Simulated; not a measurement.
# Quasiparticle gap of Bi3B4As (ordered alloy, started on the zincblende lattice) (P-43m)

How far does one-shot GW move the HSE06 gap of Bi3B4As (ordered alloy, started on the zincblende lattice) (P-43m)?

Main program and level: unnamed code; HSE06, then G0W0 on it, plane waves, PAW.

## Step 1: Starting point

The structure is cubic, space group P-43m (No. 215). The conventional cell has a = 5.337 Å, b = 5.337 Å, c = 5.337 Å, α = 90.00°, β = 90.00°, γ = 90.00°. As has 4 B at 2.15 Å nearest. Nearest to B lie 1 As at 2.15 Å and 3 Bi at 2.37 Å. Bi has 4 B at 2.37 Å nearest. Farther neighbours are not listed.

The structure was relaxed with PBE. The runs that relaxed it are not among those shown. Spin-orbit coupling is left out unless a step names it. The default PAW set here is soft_2. Its files were made with PBE.

## Step 2: The starting point: HSE06

HSE06 mixes in a quarter of exact exchange at short range.

This step: DFT, HSE06, plane waves, PAW.

input.yaml reads:

```yaml
crystal:
  lattice:
    - [5.3370422133, 0.0, 0.0]
    - [0.0, 5.3370422133, 0.0]
    - [0.0, 0.0, 5.3370422133]
  atoms:
    - { symbol: As, position: [0.0, 0.0, 0.0] }
    - { symbol: B, position: [0.7670308194, 0.7670308194, 0.7670308194] }
    - { symbol: Bi, position: [0.5, 0.5, 0.0] }
    - { symbol: B, position: [0.2329691806, 0.2329691806, 0.7670308194] }
    - { symbol: Bi, position: [0.5, 0.0, 0.5] }
    - { symbol: B, position: [0.2329691806, 0.7670308194, 0.2329691806] }
    - { symbol: Bi, position: [0.0, 0.5, 0.5] }
    - { symbol: B, position: [0.7670308194, 0.2329691806, 0.2329691806] }
kpoints:
  mp_grid: { grid: [4, 4, 4] }
  band_path:
    path: [[0.0, 0.0, 0.0], [0.0, 0.5, 0.0], [0.5, 0.5, 0.0], [0.5, 0.5, 0.5]]
    npoints: 1
hamiltonian:
  xc: hse06
scf:
  occupations: { method: fixed }
  n_extra_bands: 6
output:
  eigenvalues: true
```

Run with:

```
dft run input.yaml --threads 8 --pin off --max-ram 13824MiB --backend cpu --events-out ev --progress --plain --runs-dir out
```

Numbers of over 12 decimals in the logs are rounded to 6 here.

What it wrote:

```text
scf.n_extra_bands = 6 over 36 filled bands (N_el = 72.0): the run solves 42 bands
Engine: dft, aarch64-unknown-linux-gnu
Pseudopotentials: kind: paw
Pseudopotential: As, paw, valence charge 15, recommended cutoff 420 eV (normal), As.paw
Pseudopotential: B, paw, valence charge 3, recommended cutoff 420 eV (normal), B.paw
Pseudopotential: Bi, paw, valence charge 15, recommended cutoff 420 eV (normal), Bi.paw
Functional definition: HSE06
  parameter a = 0.25
  parameter omega = 0.11/bohr
  exchange = pbe_x - a*pbe_x_sr(omega) + a*exact_x_sr(omega)
  correlation = pbe_c
davidson cushion auto → on  (no smearing: the cushion is to keep the highest requested band from converging to the state above it; pin scf.eigensolver.cushion to override)
Crystal: 8 atoms, lattice volume = 152.020 Å³
Basis set: ecut = 420 eV, 2945 PW (Γ)
Bands: 42, of which v1, the nominal top of the filled ones, is band 36 counted from 1 (35 counted from 0)
Symmetry: 24 space group operations
Space group: P-43m (ITA 215), of the structure as read, at distance tolerance 5.3e-5 Å
k-points: 10 of 64 (time reversal used)
Non-local potential: As, projectors of the file, l = 0: 2, l = 1: 2, l = 2: 3, l = 3: 1
Non-local potential: B, projectors of the file, l = 0: 2, l = 1: 2, l = 2: 1
Non-local potential: Bi, projectors of the file, l = 0: 2, l = 1: 2, l = 2: 2, l = 3: 2
PAW form: soft (Blöchl's): semilocal exchange-correlation on the pseudo side does not see the compensation charge
PAW frozen core: As, regenerated for the run's functional, and the local potential with it (the file was generated under x = pbe(κ = 0.804, μ = 0.219515), c = pbe(β = 0.066725))
PAW frozen core: B, regenerated for the run's functional, and the local potential with it (the file was generated under x = pbe(κ = 0.804, μ = 0.219515), c = pbe(β = 0.066725))
PAW frozen core: Bi, regenerated for the run's functional, and the local potential with it (the file was generated under x = pbe(κ = 0.804, μ = 0.219515), c = pbe(β = 0.066725))
PAW one-centre angular grid: As, 590 points (default); XC on 64 Gauss nodes
PAW one-centre angular grid: B, 110 points (default); XC on 64 Gauss nodes
PAW one-centre angular grid: Bi, 590 points (default); XC on 64 Gauss nodes
Initial density: superposition of atomic densities (neutral atoms: chi_scale 0, normalization atom), corrected by the library's trained network
Initial wavefunctions: pseudopotential atomic-orbital guess
Functional: x = pbe(κ = 0.804, μ = 0.219515), c = pbe(β = 0.066725), warm-up for x = pbe(κ = 0.804, μ = 0.219515) + 0.25 (exact − pbe) at short range (hse, ω = 0.207870 Å⁻¹), c = pbe(β = 0.066725); HSE06 as pw.x's `hse` composes it (authors' and Libxc's form: `xc: wpbeh`)
SCF iter   1: F=—  HF=-42664.116152 eV  |F-HF|=—  |Δ(HF+E_count)|=         —  Δρ=1.77e-3  dr2=7.52e-3  ethr=1.77e-3  ⟨swp⟩=7.6  Hψ=1863  notcnv=0
preconditioner: auto → none  [insulator: Δε(μ)=0.496 eV  Ē_g=16.664 eV  n_scr=32 (ndim 8)  ℏωp=23.7 eV  f_vac=0.005]
SCF iter   2: F=—  HF=-42664.119480 eV  |F-HF|=—  |Δ(HF+E_count)|=   3.33e-3  Δρ=7.39e-4  dr2=1.23e-3  ethr=1.04e-5  ⟨swp⟩=6.0  Hψ=1546  notcnv=0  defer=6
SCF iter   3: F=—  HF=-42664.119776 eV  |F-HF|=—  |Δ(HF+E_count)|=   2.96e-4  Δρ=3.85e-4  dr2=2.38e-4  ethr=1.71e-6  ⟨swp⟩=4.2  Hψ=1139  notcnv=0  defer=2
SCF iter   4: F=—  HF=-42664.119959 eV  |F-HF|=—  |Δ(HF+E_count)|=   1.83e-4  Δρ=1.56e-4  dr2=2.75e-5  ethr=3.31e-7  ⟨swp⟩=3.9  Hψ=1102  notcnv=0  defer=1
iter 5 solved again at ethr=1.46e-9 eV; its pass at ethr=3.82e-8 eV (dr2=1.05e-6 eV) is discarded
SCF iter   5: F=-42664.120015 eV  HF=-42664.120013 eV  |F-HF|=1.82e-6  |Δ(HF+E_count)|=   5.38e-5  Δρ=3.01e-5  dr2=9.54e-7  ethr=1.46e-9  ⟨swp⟩=4.5  Hψ=2501  notcnv=0  defer=1
eigensolver tolerance schedule: the retry pair's looser diagonalisation over-reported the residual by 0.10 of it (diagonalisation noise at 0.10 of the residual, at the tolerance the schedule requests for it); recorded, not acted on — ethr = c·dr2/N_el stays at c = 1.0e-1
SCF 1 stopped early in 5 iterations: F = -42664.120015 eV  dr2 = 9.54e-7
  greatest PAW one-centre occupation: 0.999 electrons in one spin orbital (limit 2), on the As atom at site 0 (counted from 0), in its partial waves of l = 2
Initial density: handed on by an earlier stage of this run
Initial wavefunctions: those handed on with the density
Functional: x = pbe(κ = 0.804, μ = 0.219515) + 0.25 (exact − pbe) at short range (hse, ω = 0.207870 Å⁻¹), c = pbe(β = 0.066725); HSE06 as pw.x's `hse` composes it (authors' and Libxc's form: `xc: wpbeh`)
Exchange kernel: α = 0.2500, screened, ω = 0.2079 Å⁻¹, Wigner–Seitz truncation, v(0) = 1046.1778 eV·Å³, q-mesh 4×4×4, nearest image of the exchange supercell L = 21.35 Å, pair-density grid 24×24×24, without the augmentation charges, whose exchange is taken in its separable form by FFT convolution over the k-point mesh (sized by the pseudopotential files, 36×36×36 at the most), smooth part of the exact exchange by density-matrix convolution
Frozen-core exchange: fock
SCF iter   1: F=—  HF=-42677.154563 eV  |F-HF|=—  |Δ(HF+E_count)|=         —  Δρ=5.89e-3  dr2=5.01e-2  ethr=1.33e-8  ⟨swp⟩=11.3  Hψ=3278  notcnv=0
preconditioner: auto → none  [insulator: Δε(μ)=0.976 eV  Ē_g=9.776 eV  n_scr=32 (ndim 8)  ℏωp=17.0 eV  f_vac=0.004]
SCF iter   2: F=—  HF=-42677.134151 eV  |F-HF|=—  |Δ(HF+E_count)|=   2.04e-2  Δρ=2.12e-3  dr2=6.92e-3  ethr=1.33e-8  ⟨swp⟩=8.8  Hψ=2583  notcnv=0
SCF iter   3: F=—  HF=-42677.152498 eV  |F-HF|=—  |Δ(HF+E_count)|=   1.83e-2  Δρ=1.56e-3  dr2=1.83e-3  ethr=1.33e-8  ⟨swp⟩=8.2  Hψ=2299  notcnv=0
SCF iter   4: F=—  HF=-42677.152097 eV  |F-HF|=—  |Δ(HF+E_count)|=   4.01e-4  Δρ=5.69e-4  dr2=2.87e-4  ethr=1.33e-8  ⟨swp⟩=5.9  Hψ=1903  notcnv=0
SCF iter   5: F=—  HF=-42677.152082 eV  |F-HF|=—  |Δ(HF+E_count)|=   1.48e-5  Δρ=7.40e-5  dr2=8.54e-5  ethr=1.33e-8  ⟨swp⟩=4.8  Hψ=1509  notcnv=0
SCF iter   6: F=—  HF=-42677.152692 eV  |F-HF|=—  |Δ(HF+E_count)|=   6.10e-4  Δρ=1.70e-4  dr2=7.67e-5  ethr=1.33e-8  ⟨swp⟩=5.4  Hψ=1680  notcnv=0
SCF iter   7: F=-42677.152667 eV  HF=-42677.152668 eV  |F-HF|=1.34e-6  |Δ(HF+E_count)|=   2.42e-5  Δρ=3.43e-5  dr2=3.82e-6  ethr=1.33e-8  ⟨swp⟩=4.4  Hψ=1403  notcnv=0
SCF 2 stopped early in 7 iterations: F = -42677.152667 eV  dr2 = 3.82e-6
hybrid outer 1: dexx = +2.320e-2 eV, tail = 9.30e-5 eV
Exchange kernel: α = 0.2500, screened, ω = 0.2079 Å⁻¹, Wigner–Seitz truncation, v(0) = 1046.1778 eV·Å³, q-mesh 4×4×4, nearest image of the exchange supercell L = 21.35 Å, pair-density grid 24×24×24, without the augmentation charges, whose exchange is taken in its separable form by FFT convolution over the k-point mesh (sized by the pseudopotential files, 36×36×36 at the most), smooth part of the exact exchange by density-matrix convolution
Frozen-core exchange: fock
SCF iter   1: F=—  HF=-42677.152919 eV  |F-HF|=—  |Δ(HF+E_count)|=         —  Δρ=3.94e-5  dr2=2.73e-6  ethr=6.46e-7  ⟨swp⟩=3.1  Hψ=951  notcnv=0
preconditioner: auto → none  [insulator: Δε(μ)=1.033 eV  Ē_g=9.782 eV  n_scr=32 (ndim 8)  ℏωp=17.0 eV  f_vac=0.004]
SCF iter   2: F=—  HF=-42677.152920 eV  |F-HF|=—  |Δ(HF+E_count)|=   1.57e-6  Δρ=1.93e-5  dr2=5.27e-7  ethr=3.38e-9  ⟨swp⟩=5.1  Hψ=1526  notcnv=0
SCF iter   3: F=—  HF=-42677.152922 eV  |F-HF|=—  |Δ(HF+E_count)|=   1.50e-6  Δρ=9.04e-6  dr2=1.79e-7  ethr=3.98e-10  ⟨swp⟩=5.8  Hψ=1325  notcnv=0  defer=5
iter 4 solved again at ethr=2.71e-12 eV; its pass at ethr=2.15e-10 eV (dr2=1.95e-9 eV) is discarded
SCF iter   4: F=-42677.152922 eV  HF=-42677.152922 eV  |F-HF|=5.46e-10  |Δ(HF+E_count)|=   3.66e-8  Δρ=1.64e-6  dr2=9.62e-9  ethr=2.71e-12  ⟨swp⟩=4.4  Hψ=2460  notcnv=0
SCF 3 converged in 4 iterations: F = -42677.152922 eV  dr2 = 9.62e-9
hybrid outer 2: dexx = +1.942e-6 eV, tail = 4.97e-8 eV, Δε = 4.47e-3 eV (about 1.65e-4 eV left of the loop's levels)
NSCF: frozen V_eff on 4 k-points
hybrid SCF converged: 2 outer / 11 inner (+5 warm-up), last move |dexx| = 1.94e-6 eV, tail = 4.97e-8 eV
Stability not checked: this state was not tested for a lower state beside it, because the functional holds exact exchange (a hybrid, or Hartree-Fock), whose exchange loop this test does not read (fock_operator; see scf.lower_state_search)
Free energy (F): -42677.152922 eV
Frozen-core exchange: fock
Harris-Foulkes:  -42677.152922 eV  (|F-HF|=5.46e-10)
Internal energy: -42677.152922 eV  (E = F + TS)
E sigma→0 (E₀):  -42677.152922 eV
Fermi energy:    10.318937 eV
--- Per-component energies (eV) ---
  E_band       = -621.944425
  E_kinetic    = 1187.462185
  E_local      = -6446.947194  (includes V_loc(G=0)·N_el)
  E_nonlocal   = 1060.245126
  E_hartree    = 2507.899201
  E_xc         = -525.375555
  E_vxc        = -523.083310  (∫ρ·V_xc dr)
  E_exx        = -186.491924  (= α·E_x^exact, valence–valence)
  E_paw        = -34100.618464  (= ΣΔE_a)
  E_vpaw       = -542.435281  (= ΣTr[D̂ρ^β])
  E_aug_tail   = -0.001283  (compensation charges beyond the density's cutoff)
  E_ewald      = -6172.968898
  E_core_change = -0.356115  (= ΣΔE_core)
  E_smearing   = -0.000000  (= −TS)
  E_closure    = -0.000000  (closes the sum)
  Σ components = -42677.152922   (vs F -42677.152922, Δ=-7.28e-12)
--- Band table (eV; the first three rows and the last of 10) ---
  k-point 0: bands = [... 32 lower, 6.7017, 10.3189, 10.3189, 10.3189, 11.5737, 11.5737, 11.7437, 11.7437, ... 2 higher]
  k-point 1: bands = [... 32 lower, 6.7707, 8.3816, 9.3577, 9.3577, 11.5384, 12.2563, 12.9305, 12.9305, ... 2 higher]
  k-point 2: bands = [... 32 lower, 7.3802, 7.3802, 8.2253, 8.2253, 11.7621, 12.1108, 13.6736, 13.8947, ... 2 higher]
  k-point 9: bands = [... 32 lower, 8.8774, 8.8774, 9.1553, 9.1553, 11.3520, 11.6669, 11.6669, 11.6669, ... 2 higher]
```

Run time: 34 s. Hardware: 8 threads of Arm Neoverse V2, shared host; peak memory 3.2 GiB.

Numbers from this step:

| Item | Value |
| --- | --- |
| gap | 1.033 eV |
| valence top at | Γ |
| conduction bottom at | R |
| least direct gap | 1.255 eV |
| exact-exchange fraction | 0.25 |

Over mesh and listed points the gap is 1.033 eV, from k = Γ to k = (0.500, 0.500, 0.500). The least direct gap found is 1.255 eV, at k = Γ.

(Continued in part 2 of 2.)

[Paths, hosts, dates, memory and timing lines, banners, echoed tables and standing remarks are left out of the program output.]

[Logs are printed without paths, hosts, clocks, repeated set-up lines and the standing remarks that a program may print on its own settings, such as how far it seeks lower states.]

[Runs of the session that timed out or met a known fault of the program may be left out.]

[Cells called generated may have been cut or substituted from an entry of the Crystallography Open Database or the Materials Project.]

[Hosts, paths, dates, database ids (printed as entryN), source tags and the programs' standing remarks are cut or masked in the printed files.]

[Where an RPA ε∞ is given, it is that of the G0W0 mesh and is not shown converged in it. Names of k-points follow the symmetry that the program found, which can be lower than the space group named. Band edges on a path are those of the sampled points; other points can move an edge, and change direct to indirect where valleys lie close.]

[Hybrid gaps are those of their k-mesh and are not shown converged in it.]
